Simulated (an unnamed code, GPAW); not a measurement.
# An Al chain with a Si atom bridging one bond: relaxation, then transmission at several levels, part 2 of 3

Aim: the conductance of an Al chain with a Si atom bridging one bond after relaxation, and whether geometry, basis or functional moves it most.

GPAW 26.7.0 and the unnamed code; unnamed-code plane waves; relaxation of the junction with the lead ends held (the session's first sound run).

So far, transmission at the Fermi level (one spin): step 3 (plane waves, PBE) 0.975. Also open channels of the lead at the Fermi level (one spin): step 3 2.

## 4. Double-zeta polarised basis

The script solves lead and junction separately, takes H and S in the orbital basis, and joins semi-infinite leads through their self-energies; the dzp basis is the working standard.

This step: GPAW LCAO, PAW setups; Landauer transmission from Green's functions with principal layers (ASE), zero bias (GPAW 26.7.0).

run.py

```python
import json
import numpy as np
from ase import Atoms
from ase.transport.calculators import TransportCalculator
from gpaw import GPAW, FermiDirac
from gpaw.lcao.tools import get_lcao_hamiltonian
from scipy.linalg import eigh

# The junction with lead layers at both ends, along the third cell vector
device = Atoms(
    ['Al', 'Al', 'Al', 'Al', 'Al', 'Al', 'Al', 'Si', 'Al', 'Al', 'Al', 'Al', 'Al', 'Al', 'Al'],
    positions=[
        [4.50000, 4.50000, 1.20000],
        [4.50000, 4.50000, 3.60000],
        [4.50000, 4.50000, 6.00000],
        [4.50000, 4.50000, 8.40000],
        [4.50000, 4.50000, 10.80000],
        [3.62241, 4.48959, 13.16089],
        [5.04615, 4.52019, 15.32517],
        [6.85737, 4.55888, 16.78275],
        [5.09410, 4.52611, 18.28445],
        [3.90116, 4.49187, 20.57344],
        [4.50000, 4.50000, 23.00000],
        [4.50000, 4.50000, 25.40000],
        [4.50000, 4.50000, 27.80000],
        [4.50000, 4.50000, 30.20000],
        [4.50000, 4.50000, 32.60000]],
    cell=[[9.0, 0.0, 0.0], [0.0, 9.0, 0.0], [0.0, 0.0, 33.8]],
    pbc=True)

# One principal layer of the lead: the first 4 atoms of the device
lead = Atoms(
    ['Al', 'Al', 'Al', 'Al'],
    positions=[
        [4.50000, 4.50000, 1.20000],
        [4.50000, 4.50000, 3.60000],
        [4.50000, 4.50000, 6.00000],
        [4.50000, 4.50000, 8.40000]],
    cell=[[9.0, 0.0, 0.0], [0.0, 9.0, 0.0], [0.0, 0.0, 9.6]],
    pbc=True)

settings = dict(mode='lcao', basis='dzp', xc='PBE', h=0.2,
                occupations=FermiDirac(0.1), maxiter=250,
                mixer=dict(beta=0.1, nmaxold=8, weight=100.0),
                convergence=dict(density=0.0001))
energies = np.arange(-2, 2 + 1e-9, 0.025)
eta = 0.0001
n1, n2 = 1, 1
# k and -k transmit alike, so half of the mesh across the current serves
mesh = [(i, j) for i in range(n1) for j in range(n2) if (i, j) <= (-i % n1, -j % n2)]
weights = np.array([1 if (i, j) == (-i % n1, -j % n2) else 2 for i, j in mesh]) / (n1 * n2)


def ground_state(atoms, size, txt):
    atoms.calc = GPAW(kpts={'size': size, 'gamma': True}, symmetry={'tolerance': 1e-3}, txt=txt, **settings)
    atoms.get_potential_energy()
    return atoms.calc.get_fermi_level()


def blocks(atoms, fermi, points, nz, cells):
    """H - E_F S and S between cell 0 and the cells above it, at each point across the current."""
    kz = np.arange(nz) / nz
    calc = atoms.calc.fixed_density(kpts=[(*k, z) for k in points for z in kz], symmetry='off', txt=None)
    H, S = get_lcao_hamiltonian(calc)
    H = (H - fermi * S).reshape(len(H), len(points), nz, *S.shape[1:])
    S = S.reshape(H.shape[1:])
    phases = [np.exp(-2j * np.pi * kz * R) / nz for R in cells]
    return [(np.einsum('skzij,z->ksij', H, p), np.einsum('kzij,z->kij', S, p)) for p in phases]


def pair(a, b):
    return np.block([[a, b], [b.T.conj(), a]])


def count_channels(h, s, cells, nk=240):
    """Half the number of times that the lead's bands cross each energy, unfolded to its shortest repeat."""
    b = len(h) // cells
    bands = []
    for k in (np.arange(nk + 1) + 0.5) / nk:
        hk, sk = h[:b, :b].copy(), s[:b, :b].copy()
        for R in range(1, cells):
            phase, block = np.exp(2j * np.pi * k * R), slice(R * b, (R + 1) * b)
            hk += h[:b, block] * phase + (h[:b, block] * phase).T.conj()
            sk += s[:b, block] * phase + (s[:b, block] * phase).T.conj()
        w, u = eigh(sk)
        x = u[:, w > 1e-5] / w[w > 1e-5]**0.5  # drop near-dependent combinations
        bands.append(np.r_[eigh(x.T.conj() @ hk @ x, eigvals_only=True), [1e9] * (w <= 1e-5).sum()])
    below = np.array(bands)[:, :, None] < energies
    return (below[1:] != below[:-1]).sum((0, 1)) / 2


fermi_lead = ground_state(lead, (1, 1, 12), 'lead.txt')
fermi_device = ground_state(device, (1, 1, 3), 'device.txt')
T, channels, eigen, tail, misfit, shifts = [], [], [], 0.0, 0.0, []
for first in range(0, len(mesh), 493):
    points = [(i / n1, j / n2) for i, j in mesh[first:first + 493]]
    (H0k, S0k), (H1k, S1k), (H2k, _) = blocks(lead, fermi_lead, points, 5, range(3))
    [(Hk, Sk)] = blocks(device, fermi_device, points, 2, [0])
    tail = max(tail, abs(H2k).max())
    for H0, S0, H1, S1, H, S in zip(H0k, S0k, H1k, S1k, Hk, Sk):
        n = len(S0)
        # Shift the lead onto the potential of the device's first layer
        shift = ((H[:, 0, 0] - H0[:, 0, 0]) / S0[0, 0]).real.mean()
        shifts.append(shift)
        misfit = max(misfit, abs(H[:, :n, :n] - H0 - shift * S0).max())
        Tk, Ck, Ek = [], [], []
        for s in range(len(H)):
            t = s % len(H0)  # a lead without moments serves both spins
            h1, s1 = pair(H0[t] + shift * S0, H1[t] + shift * S1), pair(S0, S1)
            leads = dict(h1=h1, s1=s1, energies=energies, eta=eta, eta1=eta, eta2=eta)
            calc = TransportCalculator(h=H[s], s=S, eigenchannels=3, **leads)
            Tk.append(calc.get_transmission())
            Ek.append(np.sort(calc.eigenchannels_ne, axis=0)[::-1])
            Ck.append(count_channels(h1, s1, 8))
        T.append(Tk)
        channels.append(Ck)
        eigen.append(Ek)
T, channels = np.array(T), np.array(channels)
mean, open_channels = np.einsum('kse,k->se', T, weights), np.einsum('kse,k->se', channels, weights)

print(f'basis functions: device {len(S)}, principal layer {n}')
print(f'Fermi level: lead {fermi_lead:.4f} eV, device {fermi_device:.4f} eV; lead shifted by {np.mean(shifts):.4f} eV')
print(f'largest coupling past the next layer {tail:.2e} eV, largest misfit of the first layer {misfit:.3f} eV')
print('  E-E_F (eV)   ' + 'T (one spin)  channels')
for e, t, c in zip(energies, mean.T, open_channels.T):
    print(f'{e:10.3f}  ', *[f'{x:11.4e}' for x in t], *[f'{x:9.4f}' for x in c])

kT = 8.617333e-5 * 300
fine = np.linspace(energies[0], energies[-1], 4001)
both = np.exp(np.interp(fine, energies, np.log(np.maximum(mean.sum(0) * 2 / len(mean), 1e-30))))
fermi = lambda mu: 1 / (1 + np.exp(np.clip((fine - mu) / kT, -200, 200)))
slope = fermi(0) * (1 - fermi(0)) / kT
G = np.trapezoid(both * slope, fine) / 2
seebeck = -np.trapezoid(both * slope * fine, fine) / (2 * G * 300) * 1e6
print(f'conductance at 300 K: {G:.5g} G0 a cell; thermopower {seebeck:.4g} uV/K')
bias = [0.1, 0.2, 0.5, 1.0, 1.5, 2.0]
current = [38.74 * np.trapezoid(both * (fermi(V / 2) - fermi(-V / 2)), fine) for V in bias]
for V, I in zip(bias, current):
    print(f'current from the zero-bias T(E) at {V} V: {I:.5g} uA')
zero = abs(energies).argmin()
json.dump(dict(energies=energies.tolist(), T=mean.tolist(), channels=open_channels.tolist(), G=G, seebeck=seebeck,
               bias=bias, current=current, tail=tail, misfit=misfit, shift=np.mean(shifts), n_device=len(S), n_lead=n,
               fermi=[fermi_lead, fermi_device], energy=device.get_potential_energy(),
               moments=device.get_magnetic_moments().tolist(), mesh=mesh, weights=weights.tolist(),
               T_k=T[:, :, zero].tolist(), eigen=np.array(eigen[0]).tolist()), open('result.json', 'w'))
```

Launch:

```bash
> OMP_NUM_THREADS=1 OPENBLAS_NUM_THREADS=1 python run.py
```

Numbers from this step:

* conductance: 0.9662 G₀
* thermopower: 5.644 μV/K
* largest coupling past the next principal layer: 1.11e-15 eV
* largest misfit of the first principal layer: 0.04100 eV
* shift that aligns the lead: 0.006799 eV
* basis functions of the junction: 195
* basis functions of a principal layer: 52
* transmission at the Fermi level (one spin): 0.9701

One spin. Transmission, zone mean against energy, zero at the Fermi level:

```csv
energy (eV),"transmission, zone mean"
-2.000,0.0152
-1.900,0.0166
-1.800,0.0185
-1.700,0.0211
-1.600,0.0254
-1.500,0.0328
-1.400,0.0461
-1.300,0.0309
-1.200,3.4e-7
-1.100,2.8e-9
-1.000,1.1e-10
-0.900,2.2e-11
-0.800,9.8e-12
-0.700,7.2e-12
-0.600,6.6e-12
-0.500,1.7e-11
-0.400,2.4e-7
-0.300,0.976
-0.200,1.02
-0.125,1.03
-0.100,1.03
0.000,0.970
0.100,0.880
0.200,0.793
0.300,0.728
0.400,0.682
0.500,0.651
0.600,0.634
0.700,0.650
0.800,0.938
0.825,1.26
0.900,0.329
1.000,0.515
1.100,0.613
1.200,0.695
1.300,0.784
1.400,0.880
1.500,0.977
1.600,1.06
1.700,1.13
1.800,1.17
1.900,1.18
2.000,1.18
```

Crossings of the lead's bands, unfolded to its shortest repeat. Table of open channels, zone mean by energy, zero at the Fermi level:

```csv
energy (eV),"open channels, zone mean"
-2.000,1
-1.900,1
-1.800,1
-1.700,1
-1.600,1
-1.500,1
-1.400,1
-1.300,1
-1.200,0
-1.100,0
-1.000,0
-0.900,0
-0.800,0
-0.700,0
-0.600,0
-0.500,0
-0.400,0
-0.300,2
-0.200,2
-0.100,2
0.000,2
0.100,2
0.200,2
0.300,2
0.400,2
0.500,2
0.600,2
0.700,2
0.800,2
0.900,2
1.000,3
1.100,3
1.200,3
1.300,3
1.400,3
1.500,3
1.600,3
1.700,3
1.800,3
1.900,3
2.000,3
```

Not self-consistent under bias; the bias window is split evenly. The current through one cell, from the zero-bias transmission by bias:

```csv
bias (V),"current through one cell, from the zero-bias transmission (μA)"
0.100,7.48
0.200,14.9
0.500,36.2
1.000,58.6
1.500,71.3
2.000,83.4
```

Table of transmission of the three most open eigenchannels by energy, zero at the Fermi level:

```csv
energy (eV),channel 1,channel 2,channel 3
-2.000,0.0152,3.8e-12,0
-1.900,0.0166,3.8e-12,0
-1.800,0.0185,3.7e-12,0
-1.700,0.0211,3.6e-12,0
-1.600,0.0254,3.6e-12,0
-1.500,0.0328,3.5e-12,0
-1.400,0.0461,3.5e-12,0
-1.300,0.0309,3.4e-12,0
-1.200,3.4e-7,3.3e-12,0
-1.100,2.8e-9,3.2e-12,0
-1.000,1.1e-10,3.1e-12,0
-0.900,1.9e-11,3.0e-12,0
-0.800,6.9e-12,2.9e-12,0
-0.700,3.9e-12,2.9e-12,0
-0.600,3.3e-12,3.3e-12,0
-0.500,1.3e-11,3.0e-12,0
-0.400,2.4e-7,9.3e-9,2.8e-12
-0.300,0.930,0.0460,2.7e-12
-0.200,0.914,0.103,2.7e-12
-0.100,0.862,0.165,2.6e-12
0.000,0.753,0.217,2.6e-12
0.100,0.621,0.259,2.5e-12
0.200,0.500,0.294,2.5e-12
0.300,0.404,0.324,2.5e-12
0.400,0.348,0.334,2.5e-12
0.500,0.363,0.288,2.5e-12
0.600,0.367,0.267,3.4e-12
0.700,0.361,0.289,3.4e-11
0.800,0.591,0.347,7.5e-10
0.900,0.329,1.9e-4,2.6e-5
1.000,0.308,0.185,0.0216
1.100,0.304,0.287,0.0222
1.200,0.406,0.267,0.0220
1.300,0.514,0.248,0.0215
1.400,0.628,0.232,0.0206
1.500,0.740,0.217,0.0197
1.600,0.839,0.205,0.0187
1.700,0.915,0.195,0.0177
1.800,0.963,0.187,0.0166
1.900,0.986,0.181,0.0157
2.000,0.990,0.177,0.0147
```

At the Fermi level T is 0.970 against 0.975 in plane waves. Couplings past the next layer reach 1.1e-15 eV, small enough to drop; the matrix elements of the cell's first layer differ from the bulk lead's by up to 0.041 eV. That layer keeps its own values in the calculation, and only beyond it is the lead taken as perfect. The Fermi levels of lead and junction count from different zeros of potential, one for each periodic cell; with both set to zero, the small remaining shift is what aligns them. By hand: G = 0.9662 × 77.48 μS = 74.9 μS, a resistance of 13.4 kΩ; at 0.1 V a linear junction would pass 7.49 μA, and the integral over the bias window gives 7.48 μA. Mott's formula, S = -(π²/3)(k_B²T/e) d ln T/dE, has the prefactor 7.33 μV/K·eV at 300 K; T = 0.9893 at -0.025 eV and 0.9489 at 0.025 eV give a slope of -0.834 per eV and S = 6.11 μV/K, beside 5.64 μV/K from the thermal integral, which interpolates the same grid.

## 5. Single-zeta polarised basis

One radial function a shell plus polarisation makes the matrices smaller; the question is what that costs.

Changes to run.py since step 4:

```diff
@@ -41,3 +41,3 @@
 
-settings = dict(mode='lcao', basis='dzp', xc='PBE', h=0.2,
+settings = dict(mode='lcao', basis='szp(dzp)', xc='PBE', h=0.2,
                 occupations=FermiDirac(0.1), maxiter=250,
```

Numbers from this step:

* conductance: 0.9158 G₀
* thermopower: 7.088 μV/K
* largest coupling past the next principal layer: 1.29e-15 eV
* largest misfit of the first principal layer: 0.04389 eV
* shift that aligns the lead: 0.01096 eV
* basis functions of the junction: 135
* basis functions of a principal layer: 36
* transmission at the Fermi level (one spin): 0.9186

One spin. Table of transmission, zone mean by energy, zero at the Fermi level:

```csv
energy (eV),"transmission, zone mean"
-2.000,0.0126
-1.800,0.0184
-1.600,0.0296
-1.400,0.0368
-1.200,1.2e-8
-1.000,2.4e-11
-0.800,2.9e-12
-0.600,2.2e-12
-0.400,1.4e-9
-0.200,0.988
-0.150,1.00
0.000,0.919
0.200,0.735
0.400,0.637
0.600,0.595
0.775,0.980
0.800,0.924
1.000,0.790
1.200,0.876
1.400,1.03
1.600,1.16
1.800,1.21
2.000,1.21
```

The conductance, 0.916 G₀, lies 5.2 % below that of the dzp run.

## 6. Minimal basis

One function for each valence shell of the setup, as for a first survey of a large system.

Changes to run.py since step 5:

```diff
@@ -41,3 +41,3 @@
 
-settings = dict(mode='lcao', basis='szp(dzp)', xc='PBE', h=0.2,
+settings = dict(mode='lcao', basis='sz(dzp)', xc='PBE', h=0.2,
                 occupations=FermiDirac(0.1), maxiter=250,
```

This step gave:

| Property | Result |
| --- | --- |
| conductance | 0.9365 G₀ |
| thermopower | 6.780 μV/K |
| largest coupling past the next principal layer | 1.67e-15 eV |
| largest misfit of the first principal layer | 0.04664 eV |
| shift that aligns the lead | 0.01703 eV |
| basis functions of the junction | 60 |
| basis functions of a principal layer | 16 |
| transmission at the Fermi level (one spin) | 0.9396 |

One spin. The transmission, zone mean by energy, zero at the Fermi level:

```csv
energy (eV),"transmission, zone mean"
-2.000,5.6e-4
-1.900,0.00110
-1.800,0.00144
-1.700,6.4e-9
-1.600,2.8e-8
-1.500,2.5e-8
-1.400,3.4e-10
-1.300,1.7e-11
-1.200,3.2e-12
-1.100,1.1e-12
-1.000,0
-0.900,0
-0.800,0
-0.700,0
-0.600,1.0e-12
-0.500,1.5e-11
-0.400,9.2e-4
-0.300,0.956
-0.200,1.00
-0.150,1.02
-0.100,1.01
0.000,0.940
0.100,0.841
0.200,0.755
0.300,0.693
0.400,0.653
0.500,0.625
0.600,0.603
0.700,1.15
0.750,1.38
0.800,1.30
0.900,1.06
1.000,0.968
1.100,0.950
1.200,0.973
1.300,1.02
1.400,1.08
1.500,1.14
1.600,1.20
1.700,1.25
1.800,1.28
1.900,1.29
2.000,1.30
```

The conductance, 0.937 G₀, lies 3.1 % below that of the dzp run.

## 7. RPBE in the dzp basis: xc = "RPBE"

Back in the dzp basis, the functional changes from PBE to RPBE, to set the spread between functionals beside that between bases.

Changes to run.py since step 6:

```diff
@@ -41,3 +41,3 @@
 
-settings = dict(mode='lcao', basis='sz(dzp)', xc='PBE', h=0.2,
+settings = dict(mode='lcao', basis='dzp', xc='RPBE', h=0.2,
                 occupations=FermiDirac(0.1), maxiter=250,
```

This step gave:

```yaml
conductance: 0.9413 G₀
thermopower: 6.081 μV/K
largest_coupling_past_the_next_principal_layer: 1.49e-15 eV
largest_misfit_of_the_first_principal_layer: 0.03842 eV
shift_that_aligns_the_lead: 0.005610 eV
basis_functions_of_the_junction: 195
basis_functions_of_a_principal_layer: 52
transmission_at_the_fermi_level_one_spin: 0.9445
```

One spin. The transmission, zone mean by energy, zero at the Fermi level:

```csv
energy (eV),"transmission, zone mean"
-2.000,0.0161
-1.900,0.0176
-1.800,0.0196
-1.700,0.0223
-1.600,0.0267
-1.500,0.0344
-1.400,0.0478
-1.300,0.0165
-1.200,3.0e-7
-1.100,2.4e-9
-1.000,9.8e-11
-0.900,1.9e-11
-0.800,8.5e-12
-0.700,6.2e-12
-0.600,5.7e-12
-0.500,1.5e-11
-0.400,2.4e-7
-0.300,0.969
-0.200,1.01
-0.150,1.02
-0.100,1.01
0.000,0.944
0.100,0.854
0.200,0.773
0.300,0.714
0.400,0.674
0.500,0.648
0.600,0.632
0.700,0.641
0.800,0.780
0.850,1.18
0.900,0.517
1.000,0.334
1.100,0.516
1.200,0.617
1.300,0.715
1.400,0.819
1.500,0.924
1.600,1.02
1.700,1.10
1.800,1.15
1.900,1.17
2.000,1.18
```

The conductance, 0.941 G₀, lies 2.6 % below that of the dzp run.

## 8. The structure as built: geometry = "as built"

The dzp basis with PBE on the structure as first built shows what the relaxation was worth.

Changes to run.py since step 7:

```diff
@@ -17,7 +17,7 @@
         [4.50000, 4.50000, 10.80000],
-        [3.62241, 4.48959, 13.16089],
-        [5.04615, 4.52019, 15.32517],
-        [6.85737, 4.55888, 16.78275],
-        [5.09410, 4.52611, 18.28445],
-        [3.90116, 4.49187, 20.57344],
+        [4.50000, 4.50000, 13.20000],
+        [4.50000, 4.50000, 15.60000],
+        [6.36564, 4.50000, 16.90000],
+        [4.50000, 4.50000, 18.20000],
+        [4.50000, 4.50000, 20.60000],
         [4.50000, 4.50000, 23.00000],
@@ -41,3 +41,3 @@
 
-settings = dict(mode='lcao', basis='dzp', xc='RPBE', h=0.2,
+settings = dict(mode='lcao', basis='dzp', xc='PBE', h=0.2,
                 occupations=FermiDirac(0.1), maxiter=250,
```

This step gave:

- conductance: 1.480 G₀
- thermopower: -3.940 μV/K
- largest coupling past the next principal layer: 1.29e-15 eV
- largest misfit of the first principal layer: 0.03309 eV
- shift that aligns the lead: 0.004546 eV
- transmission at the Fermi level (one spin): 1.495

The conductance, 1.48 G₀, lies 53 % above that of the dzp run.

## 9. All levels side by side

Times are wall times on the hardware named with each run. The series side by side:

```csv
no.,run,conductance (G₀),time,memory (GiB)
1,pw PBE,0.9711,24 s,1.8
2,dzp,0.9662,-,-
3,szp,0.9158,-,-
4,sz,0.9365,-,-
5,dzp RPBE,0.9413,-,-
6,asbuilt,1.480,-,-
```

(Continued in part 3 of 3.)

[Logs are printed without paths, hosts, clocks, repeated set-up lines and the standing remarks that a program may print on its own settings, such as how far it seeks lower states.]

[Hosts, paths, dates, database ids (printed as entryN), source tags and the programs' standing remarks are cut or masked in the printed files.]
